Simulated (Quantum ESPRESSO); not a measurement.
# 1T-VS2, 1 layer: vacuum convergence, part 2 of 3

Aim: how far one choice must go before the vacuum level and the energy of 1T-VS2, 1 layer stand still, and what it costs.

Quantum ESPRESSO 7.5; plane-wave DFT, PBE, SSSP efficiency pseudopotentials.

So far. Step 2 (Ground state: 24 Å of vacuum): The run needed 19 iterations to bring the estimated error under 1e-07 Ry; the largest force on any atom, held or free, is 1.88 eV/Å, so this geometry is far from relaxed and its levels are not those of the real material. The cell keeps a moment of 0.5 μB. Step 3 (Potential by pp.x): Inside the slab this potential holds the local part of the pseudopotentials, which can be repulsive at the nuclei; only its value in the vacuum has a meaning of its own.

## 4. Ground state: 18 Å of vacuum

c2.in

```
&control
  prefix = 'c2'
  outdir = './out'
  pseudo_dir = './pseudo'
  calculation = 'scf'
  tprnfor = .true.
/
&system
  ibrav = 0
  nat = 3
  ntyp = 2
  ecutwfc = 45
  ecutrho = 360
  occupations = 'smearing'
  smearing = 'fd'
  degauss = 0.004
  nspin = 2
  starting_magnetization(2) = 0.17
/
&electrons
  conv_thr = 1e-07
  mixing_beta = 0.4
  electron_maxstep = 120
  mixing_mode = 'local-TF'
/
ATOMIC_SPECIES
  S   32.0600  s_pbe_v1.4.uspp.F.UPF
  V   50.9415  v_pbe_v1.4.uspp.F.UPF
CELL_PARAMETERS angstrom
  3.17000000000000 0.00000000000000 0.00000000000000
  -1.58500000000000 2.74530052999667 0.00000000000000
  0.00000000000000 0.00000000000000 21.24849236826357
ATOMIC_POSITIONS crystal
  S   0.666666666667 0.333333333333 0.423559462197
  V   0.000000000000 0.000000000000 0.500000000000
  S   0.333333333333 0.666666666667 0.576440537803
K_POINTS automatic
  12 12 1 0 0 0
```

Command:

```bash
$ OMP_NUM_THREADS=1 mpirun -n 4 pw.x -nk 4 -in c2.in > c2.out
```

The program printed:

```text
[banner, memory and clock lines left out]
Program PWSCF v.7.5 starts
[...]
Message from routine setup:
[...]
number of electrons       =        25.00
     number of Kohn-Sham states=           17
     kinetic-energy cutoff     =      45.0000  Ry
     charge density cutoff     =     360.0000  Ry
[...]
number of k points=    19  Fermi-Dirac smearing, width (Ry)=  0.0040
[...]
Dense  grid:   143883 G-vectors     FFT dimensions: (  40,  40, 243)
[...]
negative rho (up, down):  5.681E-04 3.982E-04
     Starting wfcs are   18 randomized atomic wfcs
[...]
negative rho (up, down):  3.129E-04 5.431E-04
[...]
estimated scf accuracy    <       0.13864687 Ry
     total magnetization       =     0.91 Bohr mag/cell
     absolute magnetization    =     1.47 Bohr mag/cell
[...]
negative rho (up, down):  2.181E-04 6.576E-04
[...]
estimated scf accuracy    <       0.07942132 Ry
     total magnetization       =     0.88 Bohr mag/cell
     absolute magnetization    =     1.45 Bohr mag/cell
[...]
negative rho (up, down):  4.210E-05 9.484E-04
[...]
estimated scf accuracy    <       0.04931300 Ry
     total magnetization       =     0.83 Bohr mag/cell
     absolute magnetization    =     1.37 Bohr mag/cell
[...]
negative rho (up, down):  1.624E-04 8.105E-04
[...]
estimated scf accuracy    <       0.00355519 Ry
     total magnetization       =     0.65 Bohr mag/cell
     absolute magnetization    =     1.06 Bohr mag/cell
[...]
negative rho (up, down):  2.704E-04 6.869E-04
[...]
estimated scf accuracy    <       0.00289703 Ry
     total magnetization       =     0.67 Bohr mag/cell
     absolute magnetization    =     1.04 Bohr mag/cell
[...]
negative rho (up, down):  2.916E-04 6.810E-04
[...]
estimated scf accuracy    <       0.00145652 Ry
     total magnetization       =     0.60 Bohr mag/cell
     absolute magnetization    =     0.87 Bohr mag/cell
[...]
negative rho (up, down):  2.619E-04 7.174E-04
[...]
estimated scf accuracy    <       0.00147985 Ry
     total magnetization       =     0.57 Bohr mag/cell
     absolute magnetization    =     0.80 Bohr mag/cell
[...]
negative rho (up, down):  1.126E-03 1.641E-03
[...]
estimated scf accuracy    <       0.00053028 Ry
     total magnetization       =     0.49 Bohr mag/cell
     absolute magnetization    =     0.70 Bohr mag/cell
[...]
negative rho (up, down):  2.089E-03 2.469E-03
[...]
estimated scf accuracy    <       0.00023038 Ry
     total magnetization       =     0.45 Bohr mag/cell
     absolute magnetization    =     0.65 Bohr mag/cell
[...]
negative rho (up, down):  1.570E-03 1.900E-03
[...]
estimated scf accuracy    <       0.00007720 Ry
     total magnetization       =     0.40 Bohr mag/cell
     absolute magnetization    =     0.59 Bohr mag/cell
[...]
negative rho (up, down):  6.671E-04 9.925E-04
[...]
estimated scf accuracy    <       0.00003605 Ry
     total magnetization       =     0.40 Bohr mag/cell
     absolute magnetization    =     0.59 Bohr mag/cell
[...]
negative rho (up, down):  5.018E-04 8.413E-04
[...]
estimated scf accuracy    <       0.00000259 Ry
     total magnetization       =     0.40 Bohr mag/cell
     absolute magnetization    =     0.58 Bohr mag/cell
[...]
negative rho (up, down):  4.904E-04 8.335E-04
[...]
estimated scf accuracy    <       0.00000084 Ry
     total magnetization       =     0.40 Bohr mag/cell
     absolute magnetization    =     0.59 Bohr mag/cell
[...]
negative rho (up, down):  4.815E-04 8.274E-04
[...]
estimated scf accuracy    <       0.00000095 Ry
     total magnetization       =     0.41 Bohr mag/cell
     absolute magnetization    =     0.59 Bohr mag/cell
[...]
negative rho (up, down):  4.792E-04 8.475E-04
[...]
estimated scf accuracy    <       0.00000094 Ry
     total magnetization       =     0.41 Bohr mag/cell
     absolute magnetization    =     0.60 Bohr mag/cell
[...]
negative rho (up, down):  4.716E-04 8.481E-04
[...]
estimated scf accuracy    <       0.00000023 Ry
     total magnetization       =     0.44 Bohr mag/cell
     absolute magnetization    =     0.63 Bohr mag/cell
[...]
negative rho (up, down):  4.725E-04 8.515E-04
[...]
the Fermi energy is    -1.4177 ev
!    total energy              =    -193.44023847 Ry
     estimated scf accuracy    <       0.00000007 Ry
     smearing contrib. (-TS)   =      -0.00152136 Ry
     internal energy E=F+TS    =    -193.43871711 Ry
[...]
one-electron contribution =   -1149.78838940 Ry
     hartree contribution      =     574.64018431 Ry
     xc contribution           =     -36.33358631 Ry
     ewald contribution        =     418.04307429 Ry
     total magnetization       =     0.45 Bohr mag/cell
     absolute magnetization    =     0.64 Bohr mag/cell
     convergence has been achieved in  17 iterations
     negative rho (up, down):  4.725E-04 8.515E-04
[...]
Total force =     0.103390     Total SCF correction =     0.000146
[...]
```

Elapsed: 43 s, on 4 MPI ranks of Arm Neoverse V2, shared host; peak memory 1 GiB.

Numbers from this step:

| Property | Result |
| --- | --- |
| Fermi energy | -1.418 eV |
| absolute magnetization | 0.64 μB |
| site moments | -0.0364, 0.4485, -0.0364 μB |

The program's own clock; routines nest. Time by routine:

```csv
routine,wall time (s),calls
PWSCF,42.35,1
electrons,40.1,1
c_bands,17.73,18
cegterg,15.95,180
h_psi,12.4,570
fftw,10.92,17988
vloc_psi,10.21,570
sum_band,9.43,18
v_of_rho,5.15,18
newd,3.97,18
mix_rho,3.95,18
fft,2.66,465
ffts,1.85,1828
calbec,1.56,790
```

## 5. Electrostatic potential

c2.pot.in

```
&inputpp
  prefix = 'c2'
  outdir = './out'
  filplot = 'c2.pot.dat'
  plot_num = 11
/
```

Command:

```bash
$ OMP_NUM_THREADS=1 mpirun -n 4 pp.x -in c2.pot.in > c2.pot.out
```

Elapsed: 1.2 s, on 4 MPI ranks; peak memory 0.15 GiB; 4.5 s of CPU time.

Counted from each run's own zero (the Fermi level), the vacuum level differs from the first run's by +0 meV.

## 6. Ground state: 14 Å of vacuum

c4.in, as its differences from the input of step 4:

```diff
@@ -1,3 +1,3 @@
 &control
-  prefix = 'c2'
+  prefix = 'c4'
   outdir = './out'
@@ -31,7 +31,7 @@
   -1.58500000000000 2.74530052999667 0.00000000000000
-  0.00000000000000 0.00000000000000 21.24849236826357
+  0.00000000000000 0.00000000000000 17.24849236826357
 ATOMIC_POSITIONS crystal
-  S   0.666666666667 0.333333333333 0.423559462197
+  S   0.666666666667 0.333333333333 0.405832570786
   V   0.000000000000 0.000000000000 0.500000000000
-  S   0.333333333333 0.666666666667 0.576440537803
+  S   0.333333333333 0.666666666667 0.594167429214
 K_POINTS automatic
```

Command:

```bash
$ OMP_NUM_THREADS=1 mpirun -n 4 pw.x -nk 4 -in c4.in > c4.out
```

The program printed:

```text
[banner, memory and clock lines left out]
Program PWSCF v.7.5 starts
[...]
Message from routine setup:
[...]
number of electrons       =        25.00
     number of Kohn-Sham states=           17
     kinetic-energy cutoff     =      45.0000  Ry
     charge density cutoff     =     360.0000  Ry
[...]
number of k points=    19  Fermi-Dirac smearing, width (Ry)=  0.0040
[...]
Dense  grid:   116765 G-vectors     FFT dimensions: (  40,  40, 200)
[...]
negative rho (up, down):  5.081E-04 3.564E-04
     Starting wfcs are   18 randomized atomic wfcs
[...]
negative rho (up, down):  3.461E-04 4.206E-04
[...]
estimated scf accuracy    <       0.13892938 Ry
     total magnetization       =     0.91 Bohr mag/cell
     absolute magnetization    =     1.47 Bohr mag/cell
[...]
negative rho (up, down):  2.958E-04 4.817E-04
[...]
estimated scf accuracy    <       0.08033253 Ry
     total magnetization       =     0.88 Bohr mag/cell
     absolute magnetization    =     1.45 Bohr mag/cell
[...]
negative rho (up, down):  1.921E-04 1.215E-03
[...]
estimated scf accuracy    <       0.04947615 Ry
     total magnetization       =     0.83 Bohr mag/cell
     absolute magnetization    =     1.37 Bohr mag/cell
[...]
negative rho (up, down):  2.538E-04 7.883E-04
[...]
estimated scf accuracy    <       0.00347575 Ry
     total magnetization       =     0.65 Bohr mag/cell
     absolute magnetization    =     1.06 Bohr mag/cell
[...]
negative rho (up, down):  3.122E-04 5.068E-04
[...]
estimated scf accuracy    <       0.00269408 Ry
     total magnetization       =     0.67 Bohr mag/cell
     absolute magnetization    =     1.04 Bohr mag/cell
[...]
negative rho (up, down):  3.214E-04 5.053E-04
[...]
estimated scf accuracy    <       0.00122769 Ry
     total magnetization       =     0.60 Bohr mag/cell
     absolute magnetization    =     0.86 Bohr mag/cell
[...]
negative rho (up, down):  3.035E-04 5.269E-04
[...]
estimated scf accuracy    <       0.00123693 Ry
     total magnetization       =     0.56 Bohr mag/cell
     absolute magnetization    =     0.80 Bohr mag/cell
[...]
negative rho (up, down):  6.491E-04 9.266E-04
[...]
estimated scf accuracy    <       0.00057418 Ry
     total magnetization       =     0.48 Bohr mag/cell
     absolute magnetization    =     0.69 Bohr mag/cell
[...]
negative rho (up, down):  7.141E-04 9.137E-04
[...]
estimated scf accuracy    <       0.00011595 Ry
     total magnetization       =     0.46 Bohr mag/cell
     absolute magnetization    =     0.65 Bohr mag/cell
[...]
negative rho (up, down):  5.441E-04 7.275E-04
[...]
estimated scf accuracy    <       0.00002027 Ry
     total magnetization       =     0.43 Bohr mag/cell
     absolute magnetization    =     0.63 Bohr mag/cell
[...]
negative rho (up, down):  4.335E-04 6.128E-04
[...]
estimated scf accuracy    <       0.00001058 Ry
     total magnetization       =     0.43 Bohr mag/cell
     absolute magnetization    =     0.63 Bohr mag/cell
[...]
negative rho (up, down):  4.425E-04 6.230E-04
[...]
estimated scf accuracy    <       0.00000037 Ry
     total magnetization       =     0.43 Bohr mag/cell
     absolute magnetization    =     0.63 Bohr mag/cell
[...]
negative rho (up, down):  4.477E-04 6.309E-04
[...]
estimated scf accuracy    <       0.00000028 Ry
     total magnetization       =     0.43 Bohr mag/cell
     absolute magnetization    =     0.63 Bohr mag/cell
[...]
negative rho (up, down):  4.443E-04 6.273E-04
[...]
estimated scf accuracy    <       0.00000026 Ry
     total magnetization       =     0.44 Bohr mag/cell
     absolute magnetization    =     0.63 Bohr mag/cell
[...]
negative rho (up, down):  4.421E-04 6.266E-04
[...]
the Fermi energy is    -0.4664 ev
!    total energy              =    -193.44023697 Ry
     estimated scf accuracy    <       0.00000007 Ry
     smearing contrib. (-TS)   =      -0.00152557 Ry
     internal energy E=F+TS    =    -193.43871140 Ry
[...]
one-electron contribution =    -846.35117277 Ry
     hartree contribution      =     423.79398914 Ry
     xc contribution           =     -36.33319366 Ry
     ewald contribution        =     265.45166590 Ry
     total magnetization       =     0.44 Bohr mag/cell
     absolute magnetization    =     0.63 Bohr mag/cell
     convergence has been achieved in  15 iterations
     negative rho (up, down):  4.421E-04 6.266E-04
[...]
Total force =     0.103469     Total SCF correction =     0.000244
[...]
```

The job ended after 30 s (4 MPI ranks; peak memory 0.86 GiB; 2 min of CPU time).

This step gave:

```
energy at zero smearing : -2631.8781 eV
Fermi energy            : -0.4664 eV
magnetization           : 0.44 μB
absolute magnetization  : 0.63 μB
site moments            : -0.0359, 0.4412, -0.0359 μB
```

The program's own clock; routines nest. Time by routine:

```csv
routine,wall time (s),calls
PWSCF,29.45,1
electrons,27.54,1
c_bands,11.83,16
cegterg,10.59,160
h_psi,8.25,469
fftw,7.2,15458
vloc_psi,6.74,469
sum_band,6.71,16
v_of_rho,3.68,16
newd,2.88,16
mix_rho,2.6,16
fft,1.71,415
ffts,1.19,1524
init_run,1.17,1
```

## 7. Potential by pp.x

c4.pot.in

```
&inputpp
  prefix = 'c4'
  outdir = './out'
  filplot = 'c4.pot.dat'
  plot_num = 11
/
```

Command:

```bash
$ OMP_NUM_THREADS=1 mpirun -n 4 pp.x -in c4.pot.in > c4.pot.out
```

It took 1.1 s on 4 MPI ranks; peak memory 0.13 GiB.

Counted from each run's own zero (the Fermi level), the vacuum level differs from the first run's by +0 meV.

## 8. Self-consistent run: 12 Å of vacuum

c6.in, as its differences from the input of step 6:

```diff
@@ -1,3 +1,3 @@
 &control
-  prefix = 'c4'
+  prefix = 'c6'
   outdir = './out'
@@ -31,7 +31,7 @@
   -1.58500000000000 2.74530052999667 0.00000000000000
-  0.00000000000000 0.00000000000000 17.24849236826357
+  0.00000000000000 0.00000000000000 15.24849236826357
 ATOMIC_POSITIONS crystal
-  S   0.666666666667 0.333333333333 0.405832570786
+  S   0.666666666667 0.333333333333 0.393481522966
   V   0.000000000000 0.000000000000 0.500000000000
-  S   0.333333333333 0.666666666667 0.594167429214
+  S   0.333333333333 0.666666666667 0.606518477034
 K_POINTS automatic
```

Command:

```bash
$ OMP_NUM_THREADS=1 mpirun -n 4 pw.x -nk 4 -in c6.in > c6.out
```

The program printed:

```text
[banner, memory and clock lines left out]
Program PWSCF v.7.5 starts
[...]
Message from routine setup:
[...]
number of electrons       =        25.00
     number of Kohn-Sham states=           17
     kinetic-energy cutoff     =      45.0000  Ry
     charge density cutoff     =     360.0000  Ry
[...]
number of k points=    19  Fermi-Dirac smearing, width (Ry)=  0.0040
[...]
Dense  grid:   103171 G-vectors     FFT dimensions: (  40,  40, 180)
[...]
negative rho (up, down):  4.712E-04 3.301E-04
     Starting wfcs are   18 randomized atomic wfcs
[...]
negative rho (up, down):  3.466E-04 4.207E-04
[...]
estimated scf accuracy    <       0.13896284 Ry
     total magnetization       =     0.91 Bohr mag/cell
     absolute magnetization    =     1.47 Bohr mag/cell
[...]
negative rho (up, down):  2.964E-04 4.795E-04
[...]
estimated scf accuracy    <       0.08012281 Ry
     total magnetization       =     0.88 Bohr mag/cell
     absolute magnetization    =     1.45 Bohr mag/cell
[...]
negative rho (up, down):  1.879E-04 1.221E-03
[...]
estimated scf accuracy    <       0.04926904 Ry
     total magnetization       =     0.83 Bohr mag/cell
     absolute magnetization    =     1.37 Bohr mag/cell
[...]
negative rho (up, down):  2.488E-04 7.790E-04
[...]
estimated scf accuracy    <       0.00341328 Ry
     total magnetization       =     0.65 Bohr mag/cell
     absolute magnetization    =     1.06 Bohr mag/cell
[...]
negative rho (up, down):  3.042E-04 4.963E-04
[...]
estimated scf accuracy    <       0.00262310 Ry
     total magnetization       =     0.67 Bohr mag/cell
     absolute magnetization    =     1.04 Bohr mag/cell
[...]
negative rho (up, down):  3.164E-04 4.960E-04
[...]
estimated scf accuracy    <       0.00117369 Ry
     total magnetization       =     0.60 Bohr mag/cell
     absolute magnetization    =     0.87 Bohr mag/cell
[...]
negative rho (up, down):  2.990E-04 5.171E-04
[...]
estimated scf accuracy    <       0.00117475 Ry
     total magnetization       =     0.56 Bohr mag/cell
     absolute magnetization    =     0.79 Bohr mag/cell
[...]
negative rho (up, down):  3.334E-04 5.586E-04
[...]
estimated scf accuracy    <       0.00036346 Ry
     total magnetization       =     0.49 Bohr mag/cell
     absolute magnetization    =     0.70 Bohr mag/cell
[...]
negative rho (up, down):  3.839E-04 5.817E-04
[...]
estimated scf accuracy    <       0.00006466 Ry
     total magnetization       =     0.47 Bohr mag/cell
     absolute magnetization    =     0.67 Bohr mag/cell
[...]
negative rho (up, down):  3.835E-04 5.729E-04
[...]
estimated scf accuracy    <       0.00000550 Ry
     total magnetization       =     0.46 Bohr mag/cell
     absolute magnetization    =     0.66 Bohr mag/cell
[...]
negative rho (up, down):  3.903E-04 5.744E-04
[...]
estimated scf accuracy    <       0.00000472 Ry
     total magnetization       =     0.46 Bohr mag/cell
     absolute magnetization    =     0.66 Bohr mag/cell
[...]
negative rho (up, down):  3.959E-04 5.804E-04
[...]
estimated scf accuracy    <       0.00000010 Ry
     total magnetization       =     0.46 Bohr mag/cell
     absolute magnetization    =     0.66 Bohr mag/cell
[...]
negative rho (up, down):  4.010E-04 5.864E-04
[...]
the Fermi energy is     0.1984 ev
!    total energy              =    -193.44023747 Ry
     estimated scf accuracy    <       0.00000010 Ry
     smearing contrib. (-TS)   =      -0.00151544 Ry
     internal energy E=F+TS    =    -193.43872203 Ry
[...]
one-electron contribution =    -697.57235300 Ry
     hartree contribution      =     350.01306921 Ry
     xc contribution           =     -36.33395953 Ry
     ewald contribution        =     190.45452129 Ry
     total magnetization       =     0.46 Bohr mag/cell
     absolute magnetization    =     0.66 Bohr mag/cell
     convergence has been achieved in  13 iterations
     negative rho (up, down):  4.010E-04 5.864E-04
[...]
Total force =     0.103305     Total SCF correction =     0.000926
[...]
```

Elapsed: 23 s, on 4 MPI ranks; peak memory 0.78 GiB; 94 s of CPU time.

This step gave:

```
energy at zero smearing : -2631.8782 eV
Fermi energy            : 0.1984 eV
magnetization           : 0.46 μB
absolute magnetization  : 0.66 μB
site moments            : -0.0372, 0.4576, -0.0372 μB
```

The program's own clock; routines nest. Time by routine:

```csv
routine,wall time (s),calls
PWSCF,22.94,1
electrons,21.2,1
c_bands,9.3,14
cegterg,8.29,140
h_psi,6.4,432
fftw,5.53,13928
vloc_psi,5.21,432
sum_band,5.16,14
v_of_rho,2.9,14
newd,2.24,14
mix_rho,1.79,14
fft,1.24,365
init_run,1.06,1
calbec,0.87,612
```

## 9. Potential by pp.x

c6.pot.in

```
&inputpp
  prefix = 'c6'
  outdir = './out'
  filplot = 'c6.pot.dat'
  plot_num = 11
/
```

Command:

```bash
$ OMP_NUM_THREADS=1 mpirun -n 4 pp.x -in c6.pot.in > c6.pot.out
```

Wall time 1.1 s (4 MPI ranks); peak memory 0.13 GiB.

This step gave:

| Quantity | Value |
| --- | --- |
| potential in the middle of the vacuum, over the Fermi level | 5.518 eV |

Counted from each run's own zero (the Fermi level), the vacuum level differs from the first run's by -1 meV.

(Part 2 of 3 ends here.)

[Logs are printed without paths, hosts, clocks, repeated set-up lines and the standing remarks that a program may print on its own settings, such as how far it seeks lower states.]

[Hosts, paths, dates, database ids (printed as entryN), source tags and the programs' standing remarks are cut or masked in the printed files.]

[Maps of the electrostatic potential energy from the unnamed code leave out the sawtooth potential of an applied field or a dipole correction, so their vacuum need not be flat; planar profiles and work functions include it.]
